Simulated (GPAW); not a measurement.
**Screening of a field by 1T-GeS2 monolayer**

How does 1T-GeS2 monolayer screen a perpendicular field?

Method: GPAW, PAW setups; layer in a repeated cell with vacuum, relaxation of atoms and in-plane cell, in the first sound run; inputs show where later runs differ, in GPAW 26.7.0.

Report form: the programs' logs are mostly left out.

### Step 1. Set-up

The cell holds 3 atoms: 2 S and 1 Ge. Cell: a = 3.450 Å, b = 3.450 Å, c = 19.789 Å, α = 90.0°, β = 90.0°, γ = 120.0°. Vacuum lies along c.

### Step 2. Relaxation

The atoms are relaxed first, since the surface dipole, and with it the work function, follows the positions of the outer layers.

File run.py:

```python
import json
import numpy as np
from ase import Atoms
from ase.filters import FrechetCellFilter
from ase.optimize import BFGS
from gpaw import GPAW, PW

slab = Atoms(
    ['S', 'Ge', 'S'],
    positions=[
        [1.72500, 0.99593, 9.00000],
        [0.00000, 0.00000, 9.89443],
        [-0.00000, 1.99186, 10.78885]],
    cell=[[3.45, 0.0, 0.0], [-1.725, 2.98779, 0.0], [0.0, 0.0, 19.7889]],
    pbc=[True, True, True])

slab.calc = GPAW(mode=PW(600), xc='PBE', kpts={'size': (9, 9, 1), 'gamma': True},
                 occupations={'name': 'fermi-dirac', 'width': 0.05}, nbands='200%',
                 convergence={'density': 1e-05}, maxiter=200,
                 symmetry={'tolerance': 1e-3}, txt='slab.txt')
result = {}
# The in-plane cell is free; stress needs a cell that repeats along all three vectors
path = []
opt = BFGS(FrechetCellFilter(slab, mask=[1, 1, 0, 0, 0, 1]), maxstep=0.2)
opt.attach(lambda: path.append((slab.get_potential_energy(), slab.positions.tolist(), slab.get_forces().tolist())))
result['relaxed'] = bool(opt.run(fmax=0.02, steps=45))
result['path'] = path
result['cell'] = slab.cell.tolist()
print('in-plane lattice', slab.cell.cellpar().round(4)[[0, 1, 5]])
energy = slab.get_potential_energy()
fermi = slab.calc.get_fermi_level()
v = slab.calc.get_electrostatic_potential().mean((0, 1)) - fermi
n = slab.calc.get_pseudo_density().mean((0, 1))
L = slab.cell[2, 2]
z = np.arange(len(v)) * L / len(v)
low, high = slab.positions[:, 2].min(), slab.positions[:, 2].max()
below, above = np.interp([low - 6.8, high + 6.8], z, v)
slopes = [np.interp(x, z, np.gradient(v, z)) for x in (low - 6.8, high + 6.8)]
eps = np.array([[slab.calc.get_eigenvalues(k, s) for k in range(len(slab.calc.get_ibz_k_points()))]
                for s in range(slab.calc.get_number_of_spins())]) - fermi
top, bottom = eps[eps < 0].max(), eps[eps > 0].min()
dipole = slab.get_dipole_moment()[2]
print(f'energy {energy:.4f} eV, Fermi level {fermi:.4f} eV, dipole {dipole:.5f} e A')
print(f'potential 6.8 A off the faces, from the Fermi level: lower {below:.4f} eV, upper {above:.4f} eV')
print(f'slope of the potential there: lower {slopes[0]:.5f}, upper {slopes[1]:.5f} eV/A')
print(f'nearest levels on the mesh: {top:.4f} and {bottom:.4f} eV')
print('magnetic moment', round(slab.get_magnetic_moment(), 3))
result.update(energy=energy, fermi=fermi, dipole=dipole, below=below, above=above, slopes=slopes, edges=[top, bottom],
              z=z.tolist(), v=v.tolist(), n=n.tolist(), positions=slab.positions.tolist(),
              forces=slab.get_forces(apply_constraint=False).tolist(), moments=slab.get_magnetic_moments().tolist())
json.dump(result, open('result.json', 'w'))
```

The run is started by

```sh
OMP_NUM_THREADS=1 OPENBLAS_NUM_THREADS=1 python run.py
```

Wall time 3.9 min (1 thread of Arm Neoverse V1, shared host); peak memory 0.29 GiB.

Numbers from this step:

- dipole along the normal: 1.67e-4 e·Å
- levels nearest the Fermi level on the mesh: -0.4144, 0.4008 eV from the Fermi level

The electrostatic potential energy of an electron (without an applied field's), less the Fermi level, planar mean by z:

z (Å), electrostatic potential energy of an electron (without an applied field's), less the Fermi level, planar mean (eV) and a bar from the least value:
```
        0        6.1 ##############################
        1        6.1 ##############################
        2        6.1 ##############################
        3        6.1 ##############################
        4        6.1 ##############################
        5        6.1 ##############################
        6        6.0 ##############################
        7        5.6 #############################
        8       -2.8 #################
        9       -6.3 ############
       10      -14.5 
       11      -10.5 ######
       12        1.3 #######################
       13        5.8 ##############################
       14        6.0 ##############################
       15        6.1 ##############################
       16        6.1 ##############################
       17        6.1 ##############################
       18        6.1 ##############################
       19        6.1 ##############################
```

Table of pseudo valence density, planar mean by z:

```csv
z (Å),"pseudo valence density, planar mean (e/Å³)"
4.5,9.9e-6
5.0,4.5e-5
5.5,2.1e-4
6.0,9.7e-4
6.5,0.00473
7.0,0.0232
7.5,0.106
8.0,0.308
8.5,0.345
9.0,0.437
9.5,0.325
10.0,0.0959
10.5,0.399
11.0,0.430
11.5,0.352
12.0,0.216
12.5,0.0568
13.0,0.0120
13.5,0.00247
14.0,5.2e-4
14.5,1.1e-4
15.0,2.4e-5
```

The relaxation lowered the energy of the cell by 3.37 eV (energies extrapolated to zero smearing; the optimiser's log prints free energies). The largest force left on a free atom is 0.0014 eV/Å.

### Step 3. The slab's potential

With the geometry fixed, the planar mean of the potential gives the vacuum level on each side.

This step: GPAW, PAW setups; slab in vacuum (GPAW 26.7.0).

The cell differs from the one that the last finished run ended in (c 19.789 → 20.794 Å).

Edit run.py of step 2 so:

```diff
@@ -3,4 +3,2 @@
 from ase import Atoms
-from ase.filters import FrechetCellFilter
-from ase.optimize import BFGS
 from gpaw import GPAW, PW
@@ -10,21 +8,14 @@
     positions=[
-        [1.72500, 0.99593, 9.00000],
-        [0.00000, 0.00000, 9.89443],
-        [-0.00000, 1.99186, 10.78885]],
-    cell=[[3.45, 0.0, 0.0], [-1.725, 2.98779, 0.0], [0.0, 0.0, 19.7889]],
-    pbc=[True, True, True])
+        [1.72118, 0.99373, 9.00000],
+        [-0.00000, -0.00000, 10.39709],
+        [0.00000, 1.98745, 11.79418]],
+    cell=[[3.44236, 0.0, 0.0], [-1.72118, 2.98118, 0.0], [0.0, 0.0, 20.7942]],
+    pbc=[True, True, False])
 
-slab.calc = GPAW(mode=PW(600), xc='PBE', kpts={'size': (9, 9, 1), 'gamma': True},
+slab.calc = GPAW(mode=PW(400), xc='PBE', kpts={'size': (9, 9, 1), 'gamma': True},
                  occupations={'name': 'fermi-dirac', 'width': 0.05}, nbands='200%',
                  convergence={'density': 1e-05}, maxiter=200,
+                 poissonsolver={'dipolelayer': 'xy'},
                  symmetry={'tolerance': 1e-3}, txt='slab.txt')
 result = {}
-# The in-plane cell is free; stress needs a cell that repeats along all three vectors
-path = []
-opt = BFGS(FrechetCellFilter(slab, mask=[1, 1, 0, 0, 0, 1]), maxstep=0.2)
-opt.attach(lambda: path.append((slab.get_potential_energy(), slab.positions.tolist(), slab.get_forces().tolist())))
-result['relaxed'] = bool(opt.run(fmax=0.02, steps=45))
-result['path'] = path
-result['cell'] = slab.cell.tolist()
-print('in-plane lattice', slab.cell.cellpar().round(4)[[0, 1, 5]])
 energy = slab.get_potential_energy()
```

Elapsed: 11 s, on 1 thread; peak memory 0.2 GiB.

Numbers from this step:

- dipole along the normal: 4.56e-4 e·Å
- levels nearest the Fermi level on the mesh: -0.4150, 0.4013 eV from the Fermi level
- upper work function: 6.059 eV
- lower work function: 6.055 eV
- upper ionisation energy: 6.474 eV

Table of electrostatic potential energy of an electron (without an applied field's), less the Fermi level, planar mean by z:

z (Å), electrostatic potential energy of an electron (without an applied field's), less the Fermi level, planar mean (eV) and a bar from the least value:
```
      0.0        6.1 ##############################
      0.5        6.1 ##############################
      1.0        6.1 ##############################
      1.5        6.1 ##############################
      2.0        6.1 ##############################
      2.5        6.1 ##############################
      3.0        6.1 ##############################
      3.5        6.1 ##############################
      4.0        6.1 ##############################
      4.5        6.1 ##############################
      5.0        6.1 ##############################
      5.5        6.1 ##############################
      6.0        6.1 ##############################
      6.5        6.0 ##############################
      7.0        6.0 ##############################
      7.5        5.6 #############################
      8.0        4.1 ###########################
      8.5       -2.7 ##################
      9.0      -15.3 
      9.5       -6.4 #############
     10.0       -8.9 #########
     10.5      -14.6 #
     11.0       -5.8 #############
     11.5      -10.4 #######
     12.0      -11.4 #####
     12.5        1.2 #######################
     13.0        5.0 #############################
     13.5        5.8 ##############################
     14.0        6.0 ##############################
     14.5        6.0 ##############################
     15.0        6.1 ##############################
     15.5        6.1 ##############################
     16.0        6.1 ##############################
     16.5        6.1 ##############################
     17.0        6.1 ##############################
     17.5        6.1 ##############################
     18.0        6.1 ##############################
     18.5        6.1 ##############################
     19.0        6.1 ##############################
     19.5        6.1 ##############################
     20.0        6.1 ##############################
     20.5        6.1 ##############################
```

The pseudo valence density, planar mean by z:

```csv
z (Å),"pseudo valence density, planar mean (e/Å³)"
5,8.4e-6
6,2.1e-4
7,0.00484
8,0.104
9,0.357
10,0.326
11,0.396
12,0.347
13,0.0559
14,0.00254
15,1.1e-4
16,6.3e-6
```

The layer is gapped, so the Fermi level lies somewhere inside the gap, set by smearing and numerics, and these work functions are no property of the material; the band edges below the vacuum level are. The potential is flat to 1.0e-4 eV/Å where it is read, so the vacuum is wide enough.

### Step 4. In a field

A uniform field along the normal polarises the slab; the atoms stay fixed, so this is the electronic response alone.

Edit run.py of step 3 so:

```diff
@@ -4,2 +4,3 @@
 from gpaw import GPAW, PW
+from gpaw.external import ConstantElectricField
 
@@ -18,2 +19,3 @@
                  poissonsolver={'dipolelayer': 'xy'},
+                 external=ConstantElectricField(-0.2, [0, 0, 1]),
                  symmetry={'tolerance': 1e-3}, txt='slab.txt')
```

Wall time 33 s (1 thread); peak memory 0.26 GiB.

This step gave:

```yaml
dipole_along_the_normal: -0.05362 e·Å
levels_nearest_the_fermi_level_on_the_mesh: -0.4148, 0.4012 eV from the Fermi level
potential_below_the_slab_the_applied_field_s_own_ramp_left_out: 5.586 eV from the Fermi level
potential_above_the_slab_the_applied_field_s_own_ramp_left_out: 6.532 eV from the Fermi level
```

Electrostatic potential energy of an electron (without an applied field's), less the Fermi level, planar mean against z:

z (Å), electrostatic potential energy of an electron (without an applied field's), less the Fermi level, planar mean (eV) and a bar from the least value:
```
      0.0        6.1 #############################
      0.5        5.6 #############################
      1.0        5.6 #############################
      1.5        5.6 #############################
      2.0        5.6 #############################
      2.5        5.6 #############################
      3.0        5.6 #############################
      3.5        5.6 #############################
      4.0        5.6 #############################
      4.5        5.6 #############################
      5.0        5.6 #############################
      5.5        5.6 #############################
      6.0        5.6 #############################
      6.5        5.6 #############################
      7.0        5.5 #############################
      7.5        5.2 ############################
      8.0        3.7 ##########################
      8.5       -3.1 #################
      9.0      -15.6 
      9.5       -6.5 ############
     10.0       -9.0 #########
     10.5      -14.6 #
     11.0       -5.7 #############
     11.5      -10.2 #######
     12.0      -11.1 ######
     12.5        1.6 #######################
     13.0        5.5 #############################
     13.5        6.3 ##############################
     14.0        6.5 ##############################
     14.5        6.5 ##############################
     15.0        6.5 ##############################
     15.5        6.5 ##############################
     16.0        6.5 ##############################
     16.5        6.5 ##############################
     17.0        6.5 ##############################
     17.5        6.5 ##############################
     18.0        6.5 ##############################
     18.5        6.5 ##############################
     19.0        6.5 ##############################
     19.5        6.5 ##############################
     20.0        6.5 ##############################
     20.5        6.4 ##############################
```

Force by atom:

```csv
atom,x (eV/Å),y (eV/Å),z (eV/Å),size
S1,0.0000,0.0000,0.0298,0.0298
Ge2,0.0000,0.0000,-0.0620,0.0620
S3,0.0000,0.0000,0.0319,0.0319
```

The dipole is now -0.0536 e Å, against 4.6e-4 in the run without a field.

### Step 5. Field on

Edit run.py of step 4 so:

```diff
@@ -19,3 +19,3 @@
                  poissonsolver={'dipolelayer': 'xy'},
-                 external=ConstantElectricField(-0.2, [0, 0, 1]),
+                 external=ConstantElectricField(-0.1, [0, 0, 1]),
                  symmetry={'tolerance': 1e-3}, txt='slab.txt')
```

Run time: 33 s. Hardware: 1 thread; peak memory 0.25 GiB.

Numbers from this step:

```
dipole along the normal                                         : -0.02681 e·Å
levels nearest the Fermi level on the mesh                      : -0.4149, 0.4013 eV from the Fermi level
potential below the slab, the applied field's own ramp left out : 5.821 eV from the Fermi level
potential above the slab, the applied field's own ramp left out : 6.294 eV from the Fermi level
```

Electrostatic potential energy of an electron (without an applied field's), less the Fermi level, planar mean against z:

```csv
z (Å),"electrostatic potential energy of an electron (without an applied field's), less the Fermi level, planar mean (eV)"
0,6.06
1,5.82
2,5.82
3,5.82
4,5.82
5,5.82
6,5.82
7,5.74
8,3.88
9,-15.5
10,-8.95
11,-5.77
12,-11.3
13,5.25
14,6.24
15,6.29
16,6.29
17,6.29
18,6.29
19,6.29
20,6.29
```

The dipole is now -0.0268 e Å, against 4.6e-4 in the run without a field.

### Step 6. In a field

Edit run.py of step 5 so:

```diff
@@ -19,3 +19,3 @@
                  poissonsolver={'dipolelayer': 'xy'},
-                 external=ConstantElectricField(-0.1, [0, 0, 1]),
+                 external=ConstantElectricField(-0.05, [0, 0, 1]),
                  symmetry={'tolerance': 1e-3}, txt='slab.txt')
```

Elapsed: 33 s, on 1 thread; peak memory 0.26 GiB.

The electrostatic potential energy of an electron (without an applied field's), less the Fermi level, planar mean by z:

```csv
z (Å),"electrostatic potential energy of an electron (without an applied field's), less the Fermi level, planar mean (eV)"
0.0,6.06
0.5,5.94
1.0,5.94
1.5,5.94
2.0,5.94
2.5,5.94
3.0,5.94
3.5,5.94
4.0,5.94
4.5,5.94
5.0,5.94
5.5,5.94
6.0,5.93
6.5,5.92
7.0,5.85
7.5,5.53
8.0,3.98
8.5,-2.83
9.0,-15.4
9.5,-6.39
10.0,-8.93
10.5,-14.6
11.0,-5.79
11.5,-10.3
12.0,-11.3
12.5,1.28
13.0,5.14
13.5,5.95
14.0,6.13
14.5,6.16
15.0,6.17
15.5,6.17
16.0,6.17
16.5,6.17
17.0,6.17
17.5,6.18
18.0,6.18
18.5,6.18
19.0,6.18
19.5,6.18
20.0,6.18
20.5,6.15
```

[end of part 1 of 2]

[Logs are printed without paths, hosts, clocks, repeated set-up lines and the standing remarks that a program may print on its own settings, such as how far it seeks lower states.]

[Hosts, paths, dates, database ids (printed as entryN), source tags and the programs' standing remarks are cut or masked in the printed files.]
